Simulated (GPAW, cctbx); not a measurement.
## ZnPt3: what bonding does to one electron reflection, worked out

ZnPt3, Pm-3m (no. 221), a = 3.9298 Å, b = 3.9298 Å, c = 3.9298 Å, α = 90.00°, β = 90.00°, γ = 90.00°.

```csv
atom,mult.,x,y,z
Pt1,3,0,1/2,1/2
Zn1,1,0,0,0
```

The structure was built from the Cu3Au structure type, with a starting volume within about 10 % of a database entry's, and then relaxed; it need not be the stable form.

A DFT run (GPAW, PBE, 450 eV, 6×6×6 k-points, Fermi–Dirac width 0.1 eV) gives the static X-ray structure factor of 010 as 45.135 e for the conventional cell; superposed free atoms give 45.098 e. **Problem.** Find the Fourier component V of the crystal potential and the two-beam extinction distance at 120 kV in both cases.

**1. Geometry**

The cell volume is Ω = 60.69 Å³ and d(010) = 3.9298 Å, so g = 1/d = 0.2545 Å⁻¹.

**2. The nuclei**

Electrons feel nuclei as well as electrons, so the nuclear charges are summed with the same phases.

Phase sums Σ exp(2πi h·x), turned so that the total is real and positive: Pt +1.000, Zn -1.000. Then F_Z = 78 × (+1.000) + 30 × (-1.000) = 48.00 e. The electron term has the same sign for this reflection.

**3. Mott–Bethe**

Poisson's equation, term by term, gives V = (e/4πε₀)(F_Z − F)/(πΩg²), with e/4πε₀ = 14.3996 V Å.

The prefactor is 14.3996 × 3.9298²/(π × 60.69) = 1.16637 V per electron. Free atoms: (48.00 − 45.098) × 1.16637 = 3.385 V. Crystal: (48.00 − 45.135) × 1.16637 = 3.342 V. F changes by +0.08 % and V by -1.3 %: the same 0.04 e is measured against F_Z − F = 2.9 e in place of F = 45.1 e.

**4. Extinction distance**

In the two-beam case ξ = 1/(λU) with U = 2γm₀eV/h², that is ξ = 150.41 V Å²/(γλV).

At 120 kV, λ = 0.03349 Å and γ = 1.2348. Free atoms: ξ = 1074 Å. Crystal: ξ = 1088 Å. The thickness fringes go as sin²(πt/ξ), so the two patterns slip by a quarter of a period when t|1/ξ₁ − 1/ξ₀| = 1/4, at t ≈ 2107 nm, thicker than usual samples. Thermal motion, absorption and many-beam coupling, left out here, change a real pattern.

**5. Answer**

V(010) is 3.34 V against 3.38 V, and ξ is 1088 against 1074 Å. Limits: static atoms, two beams.

Measured cost of the runs behind these results (ZnPt3), on shared hosts:

| program | run | level | atoms | k-mesh | cutoff | hardware | wall time |
| --- | --- | --- | --- | --- | --- | --- | --- |
| GPAW | relaxation | PBE | 4 | 5×5×5 | 570 eV | 4 MPI ranks of Arm Neoverse N1 | 45 s |
| GPAW | SCF and density | PBE | 4 | 6×6×6 | 450 eV | 4 MPI ranks of Arm Neoverse N1 | 17 s |
| cctbx | structure factors | – | – | – | – | 1 thread of Arm Neoverse N1 | 0.47 s |

Each time is that of one step. Some steps read the files of earlier runs, which need not all be listed here.

[Outputs are excerpts: Python notices, other lines and further rows are left out; steps that failed or that the build refused (PBEsol, TPSS) are not shown.]

[Logs are printed without paths, hosts, clocks, repeated set-up lines and the standing remarks that a program may print on its own settings, such as how far it seeks lower states.]
